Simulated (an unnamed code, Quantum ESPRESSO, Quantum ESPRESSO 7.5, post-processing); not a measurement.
## Ballistic transmission: C2 chain between two Pd chains

How well does the junction conduct in the ballistic limit? It is: C2 chain between two Pd chains.

Method: plane-wave DFT, PBEsol, GBRV ultrasoft pseudopotentials (cross-check by the unnamed code with PAW datasets), in Quantum ESPRESSO 7.5.

Report form: the programs' logs are mostly left out.

### Step 1. The starting structure

The cell holds 16 atoms: 14 Pd and 2 C. Its edges and angles: a = 7.500 Å, b = 7.500 Å, c = 37.447 Å, α = 90.0°, β = 90.0°, γ = 90.0°. Regions: left lead, 7 atoms (7 Pd); channel, 2 atoms (2 C); right lead, 7 atoms (7 Pd). Vacuum lies along a and b. The structure is stacked along c, and the current runs across the ab planes.

### Step 2. SCF with pw.x

One periodic cell holds a stretch of lead, the junction and more lead; the atoms stay as built.

Input file scf.in:

```
&control
  prefix = 'scf'
  outdir = './out'
  pseudo_dir = './pseudo'
  calculation = 'scf'
  tprnfor = .true.
/
&system
  ibrav = 0
  nat = 16
  ntyp = 2
  ecutwfc = 34
  ecutrho = 170
  occupations = 'smearing'
  smearing = 'mv'
  degauss = 0.01
/
&electrons
  conv_thr = 1e-07
  mixing_beta = 0.25
  electron_maxstep = 120
  mixing_mode = 'local-TF'
/
ATOMIC_SPECIES
  Pd  106.4200  pd_pbesol_v1.4.uspp.F.UPF
  C   12.0110  c_pbesol_v1.2.uspp.F.UPF
CELL_PARAMETERS angstrom
  7.50000000000000 0.00000000000000 0.00000000000000
  0.00000000000000 7.50000000000000 0.00000000000000
  0.00000000000000 0.00000000000000 37.44700000000000
ATOMIC_POSITIONS crystal
  Pd  0.500000000000 0.500000000000 0.000000000000
  Pd  0.500000000000 0.500000000000 0.066761022245
  Pd  0.500000000000 0.500000000000 0.133522044490
  Pd  0.500000000000 0.500000000000 0.200283066734
  Pd  0.500000000000 0.500000000000 0.267044088979
  Pd  0.500000000000 0.500000000000 0.333805111224
  Pd  0.500000000000 0.500000000000 0.400566133469
  C   0.500000000000 0.500000000000 0.450196277405
  C   0.500000000000 0.500000000000 0.483042700350
  Pd  0.500000000000 0.500000000000 0.532672844287
  Pd  0.500000000000 0.500000000000 0.599433866531
  Pd  0.500000000000 0.500000000000 0.666194888776
  Pd  0.500000000000 0.500000000000 0.732955911021
  Pd  0.500000000000 0.500000000000 0.799716933266
  Pd  0.500000000000 0.500000000000 0.866477955510
  Pd  0.500000000000 0.500000000000 0.933238977755
K_POINTS automatic
  1 1 3 0 0 0
```

Launch:

```console
> OMP_NUM_THREADS=1 mpirun -n 4 pw.x -nk 1 -in scf.in > scf.out
```

Numbers from this step:

| Property | Result |
| --- | --- |
| free energy | -38102.1980 eV |
| Fermi energy | -3.103 eV |

The run needed 27 iterations to bring the estimated error under 1e-07 Ry; the largest force on any atom, held or free, is 4.32 eV/Å.

### Step 3. Transmission with pwcond.x

prefixt takes both regions from one run: the lead from 0 to bdl, the scattering region from bdl to bds (units of alat). ikind = 1 puts the same lead on both sides. The program's T_tot counts both spins in a run without spin; the tables below give T per spin.

Input file cond.in:

```
&inputcond
  outdir = './out'
  prefixt = 'scf'
  tran_file = 'cond.dat'
  bdl = 0.6666666667
  bds = 4.9929333333
  ikind = 1
  ewind = 4.0
  epsproj = 1e-05
  nz1 = 7
  energy0 = 2.0
  denergy = -0.1
/
1
  0.00000000 0.00000000 1.00000000
41
```

Launch:

```console
> OMP_NUM_THREADS=1 mpirun -n 4 pwcond.x -in cond.in > cond.out
```

This step gave:

```
lead channels at the Fermi level, one spin : 4
transmission at the Fermi level, one spin  : 2.915
conductance                                : 2.915 G₀
```

Per spin. The open channels by energy, zero at the Fermi level:

```csv
energy (eV),open channels
-2.00,3
-1.90,3
-1.80,3
-1.70,3
-1.60,3
-1.50,3
-1.40,3
-1.20,3
-1.10,5
-1.00,5
-0.90,5
-0.80,5
-0.70,5
-0.60,5
-0.50,4
-0.40,4
-0.30,4
-0.20,4
-0.10,4
0.00,4
0.10,4
0.20,1
0.30,1
0.40,1
0.50,1
0.60,1
0.70,1
0.80,1
0.90,1
1.00,1
1.10,1
1.20,1
1.40,1
1.50,1
1.60,1
1.70,1
1.80,1
1.90,1
2.00,1
```

Per spin. Table of transmission by energy, zero at the Fermi level:

```csv
energy (eV),transmission
-2.00,1.85
-1.80,1.97
-1.60,1.86
-1.40,1.54
-1.20,1.30
-1.00,1.28
-0.90,1.35
-0.70,1.69
-0.50,2.27
-0.30,2.57
-0.10,2.88
0.00,2.91
0.10,2.83
0.30,0.544
0.50,0.183
0.70,0.106
0.90,0.0675
1.00,0.0597
1.20,0.0503
1.40,0.0443
1.60,0.0399
1.80,0.0363
2.00,0.0333
```

The run is unpolarised; a magnetic state was not tried, may lie lower and would change T.

At no point does T exceed the number of channels.

### Step 4. Transmission with pwcond.x

cond.w.in is the input of step 3 with these lines changed:

```diff
@@ -3,3 +3,3 @@
   prefixt = 'scf'
-  tran_file = 'cond.dat'
+  tran_file = 'cond.w.dat'
   bdl = 0.6666666667
@@ -9,3 +9,3 @@
   epsproj = 1e-05
-  nz1 = 7
+  nz1 = 1
   energy0 = 2.0
```

Launch:

```console
> OMP_NUM_THREADS=1 mpirun -n 4 pwcond.x -in cond.w.in > cond.w.out
```

The run finished, but its numbers are not taken as the system's. The fault: channel counts that the second code doesn't bear out, a failure of the reduced basis or of the integration along z.

### Step 5. The open system, with ewind, epsproj = [0.1, 0.1]

One more run, with a changed input.

Input file cond.bad.in:

```
&inputcond
  outdir = './out'
  prefixt = 'scf'
  tran_file = 'cond.bad.dat'
  bdl = 0.6666666667
  bds = 4.9929333333
  ikind = 1
  ewind = 0.1
  epsproj = 0.1
  nz1 = 7
  energy0 = 2.0
  denergy = -0.1
/
1
  0.00000000 0.00000000 1.00000000
41
```

Launch:

```console
> OMP_NUM_THREADS=1 mpirun -n 4 pwcond.x -in cond.bad.in > cond.bad.out
```

The run finished, but its numbers are not taken as the system's. The fault: a window of plane waves far too small, with a loose projection threshold.

Beside the run it was changed from:

```csv
quantity,this run,unchanged run,difference
"transmission at the Fermi level, one spin",0.02215,2.915,-2.9
"lead channels at the Fermi level, one spin",1,4,-3
```

Over all energies T moves by up to 2.9, at -0 eV, where the two runs count unlike lead channels.

The physical values in this table move by up to 99 %.

### Step 6. The same in the unnamed code

As a check, the same structure is run in the unnamed code.

Level of this step: plane-wave DFT, PBEsol, unnamed-code PAW (unnamed code).

Input file input.yaml:

```yaml
crystal:
  lattice:
    - [7.5, 0.0, 0.0]
    - [0.0, 7.5, 0.0]
    - [0.0, 0.0, 37.447]
  atoms:
    - { symbol: Pd, position: [0.5, 0.5, 0.0] }
    - { symbol: Pd, position: [0.5, 0.5, 0.0667610222] }
    - { symbol: Pd, position: [0.5, 0.5, 0.1335220445] }
    - { symbol: Pd, position: [0.5, 0.5, 0.2002830667] }
    - { symbol: Pd, position: [0.5, 0.5, 0.267044089] }
    - { symbol: Pd, position: [0.5, 0.5, 0.3338051112] }
    - { symbol: Pd, position: [0.5, 0.5, 0.4005661335] }
    - { symbol: C, position: [0.5, 0.5, 0.4501962774] }
    - { symbol: C, position: [0.5, 0.5, 0.4830427004] }
    - { symbol: Pd, position: [0.5, 0.5, 0.5326728443] }
    - { symbol: Pd, position: [0.5, 0.5, 0.5994338665] }
    - { symbol: Pd, position: [0.5, 0.5, 0.6661948888] }
    - { symbol: Pd, position: [0.5, 0.5, 0.732955911] }
    - { symbol: Pd, position: [0.5, 0.5, 0.7997169333] }
    - { symbol: Pd, position: [0.5, 0.5, 0.8664779555] }
    - { symbol: Pd, position: [0.5, 0.5, 0.9332389778] }
kpoints:
  mp_grid: { grid: [1, 1, 4] }
hamiltonian:
  xc: pbesol
scf:
  occupations: { method: fermi_dirac, width: 0.1 }
  convergence: { dr2_threshold: 1.0e-08 }
output:
  transmission:
    leads: [[0, 1]]
    e_range: [-2.0, 2.0]
    de: 0.05
    kmesh: [1, 1]
    reduced_basis: true
  write_potential: true
  write_density: true
  volumetric_format: npy
```

Launch:

```console
> dft run input.yaml --threads 4 --pin off --max-ram 8192MiB --backend cpu --events-out ev --progress --plain --runs-dir out
```

Run time: 86 s. Hardware: 4 threads; peak memory 4.1 GiB; 5.3 min of CPU time.

Numbers from this step:

* free energy: -97141.1683 eV
* energy at zero smearing: -97140.4623 eV
* smearing term TS: 1.412 eV
* Fermi energy: -2.966 eV
* symmetry operations: 16
* transmission at the Fermi level, one spin: 2.822
* step of the lead's Hamiltonian over a period: 1.1 meV

Per spin. Transmission against energy, zero at the Fermi level:

energy (eV), transmission and a bar:
```
    -2.00       1.77 ###################
    -1.85       1.86 ####################
    -1.80       1.86 ####################
    -1.70       1.83 ###################
    -1.60       1.75 ###################
    -1.45       1.60 #################
    -1.30       1.45 ###############
    -1.15       1.37 ##############
    -1.05       1.36 ##############
    -0.90       1.43 ###############
    -0.75       1.63 #################
    -0.60       2.05 ######################
    -0.50       2.28 ########################
    -0.35       2.45 ##########################
    -0.20       2.69 #############################
    -0.05       2.82 ##############################
     0.00       2.82 ##############################
     0.05       2.80 ##############################
     0.20       0.85 #########
     0.35       0.40 ####
     0.50       0.19 ##
     0.60       0.14 #
     0.75       0.09 #
     0.90       0.07 
     1.05       0.06 
     1.15       0.05 
     1.30       0.05 
     1.45       0.04 
     1.60       0.04 
     1.70       0.04 
     1.85       0.04 
     2.00       0.03
```

Per spin. Open channels against energy, zero at the Fermi level:

```csv
energy (eV),open channels
-2.00,3
-1.90,3
-1.80,3
-1.70,3
-1.55,3
-1.45,3
-1.35,3
-1.25,3
-1.15,5
-1.05,5
-0.90,5
-0.80,5
-0.70,5
-0.60,5
-0.50,4
-0.40,4
-0.25,4
-0.15,4
-0.05,4
0.00,4
0.05,4
0.15,2
0.25,1
0.40,1
0.50,1
0.60,1
0.70,1
0.80,1
0.90,1
1.05,1
1.15,1
1.25,1
1.35,1
1.45,1
1.55,1
1.70,1
1.80,1
1.90,1
2.00,1
```

The unnamed code finds T = 2.82 against pwcond's 2.91.

### Step 7. All levels side by side

All levels:

```csv
step,T at the Fermi level (per spin),conductance (G0),r.m.s. T(E) from the first,CPU time of the step (s),peak memory (GiB)
unnamed code,2.822,-,0,320,4.137
pwcond,2.915,2.915,0.05599,-,-
"pwcond, changed setting",2.548,2.548,0.79,-,-
```

Per spin. Table of transmission by energy, zero at the Fermi level:

```csv
energy (eV),unnamed code,pwcond,"pwcond, changed setting"
-2.00,1.77,1.85,1.34
-1.80,1.86,1.97,1.77
-1.60,1.75,1.86,2.04
-1.40,1.55,1.54,2.09
-1.20,1.39,1.30,2.04
-1.00,1.37,1.28,1.84
-0.90,1.43,1.35,1.74
-0.70,1.74,1.69,1.65
-0.50,2.28,2.27,1.83
-0.30,2.53,2.57,2.08
-0.10,2.80,2.88,2.34
0.00,2.82,2.91,2.55
0.10,2.72,2.83,2.75
0.30,0.529,0.544,2.75
0.50,0.194,0.183,2.29
0.70,0.104,0.106,0.173
0.90,0.0723,0.0675,0.135
1.00,0.0637,0.0597,0.105
1.20,0.0527,0.0503,0.0753
1.40,0.0456,0.0443,0.0609
1.60,0.0407,0.0399,0.0521
1.80,0.0369,0.0363,0.0460
2.00,0.0339,0.0333,0.0416
```

### Step 8. By hand

G = 2.91 × 77.48 µS = 226 µS a cell, a resistance of 4.43 kΩ.

### Step 9. Results

* conductance from T at the Fermi level, a cell (G₀ = 2e²/h): 2.91 G₀
* lead channels per spin: 4.00
* the same conductance by the unnamed code: 2.82 G₀

In words: The junction conducts 2.91 G₀ a cell at the Fermi level (PBEsol, GBRV ultrasoft). At the Fermi level the junction passes 73 % of what the leads offer. At the Fermi level pwcond and the unnamed code differ by 3.3 %, a close match. Over -2 to 2 eV, T lies between 0.033 and 2.9 per spin. The geometry is as built, not relaxed, and the leads are short. The chain ran without spin polarisation; chains of d metals can be magnetic.

[Logs are printed without paths, hosts, clocks, repeated set-up lines and the standing remarks that a program may print on its own settings, such as how far it seeks lower states.]

[Hosts, paths, dates, database ids (printed as entryN), source tags and the programs' standing remarks are cut or masked in the printed files.]

[Maps of the electrostatic potential energy from the unnamed code leave out the sawtooth potential of an applied field or a dipole correction, so their vacuum need not be flat; planar profiles and work functions include it.]
